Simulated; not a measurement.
Computed results, one entry a study.

```json
{"subject": "Simulated STM of Rh(110)-(1x3)-Mn surface alloy", "lattice_ang": [[11.4, 0.0, 0.0], [0.0, 2.687, 0.0], [0.0, 0.0, 22.674]], "atoms": [["Rh", 0.0, 0.0, 0.3749], ["Rh", 0.3333, 0.0, 0.3749], ["Rh", 0.6667, 0.0, 0.3749], ["Rh", 0.1667, 0.5, 0.4341], ["Rh", 0.5, 0.5, 0.4341], ["Rh", 0.8333, 0.5, 0.4341], ["Rh", 0.0001, 0.0, 0.4916], ["Rh", 0.3332, 0.0, 0.4916], ["Rh", 0.6667, 0.0, 0.4923], ["Rh", 0.1667, 0.5, 0.556], ["Rh", 0.5039, 0.5, 0.5574], ["Rh", 0.8295, 0.5, 0.5574], ["Rh", 0.999, 0.0, 0.6078], ["Rh", 0.3344, 0.0, 0.6078], ["Mn", 0.6667, 0.0, 0.6072]], "method": "plane-wave DFT, PBE, built-in PAW; Tersoff-Hamann images (and 4 further levels or steps)", "program": "unnamed code", "settings_of_one_run": "cutoff 420 eV, 6×22×1 k-mesh, Fermi-Dirac occupations, smearing width 0.05 eV, collinear spin, surface Rh(110)-(1x3)-Mn surface alloy, biases (-0.05, -0.4, -1.2, 0.05, 0.4, 1.2) V, heights (3.5) Å, PAW set soft 2, starting moments on Mn, summing to 3.5 μB", "cost": "6 runs, 1.6 h in all on 8 threads of Arm Neoverse N1, shared host (the runs of this entry)", "notes": "The run is spin-polarised, with a total moment of 2.32 μB a cell (absolute 5.87). The program’s warnings: published levels not confirmed and xc potential rough in thin density. Windows of 0.1 eV or less hold few states of the mesh, so their images are sensitive to sampling. The in-plane cell was held at the value typed in, not relaxed. Spin-orbit coupling is left out, which matters for the bands of elements this heavy.", "results": {"work_function": "4.37 eV", "filled_states_sample_bias_minus_0p05_v_setpoint_the_mean_density_at_3p5_a": "corrugation 0.43 Å, highest over Rh", "filled_states_sample_bias_minus_0p4_v_setpoint_the_mean_density_at_3p5_a": "corrugation 0.34 Å, highest over Rh", "filled_states_sample_bias_minus_1p2_v_setpoint_the_mean_density_at_3p5_a": "corrugation 0.23 Å, highest over Rh", "empty_states_sample_bias_plus_0p05_v_setpoint_the_mean_density_at_3p5_a": "corrugation 0.47 Å, highest 0.8 Å off the nearest upper atom (Rh)", "empty_states_sample_bias_plus_0p4_v_setpoint_the_mean_density_at_3p5_a": "corrugation 0.50 Å, highest over Rh", "empty_states_sample_bias_plus_1p2_v_setpoint_the_mean_density_at_3p5_a": "corrugation 0.27 Å, highest over Rh"}}
```

[Logs are printed without paths, hosts, clocks, repeated set-up lines and the standing remarks that a program may print on its own settings, such as how far it seeks lower states.]

[Hosts, paths, dates, database ids (printed as entryN), source tags and the programs' standing remarks are cut or masked in the printed files.]
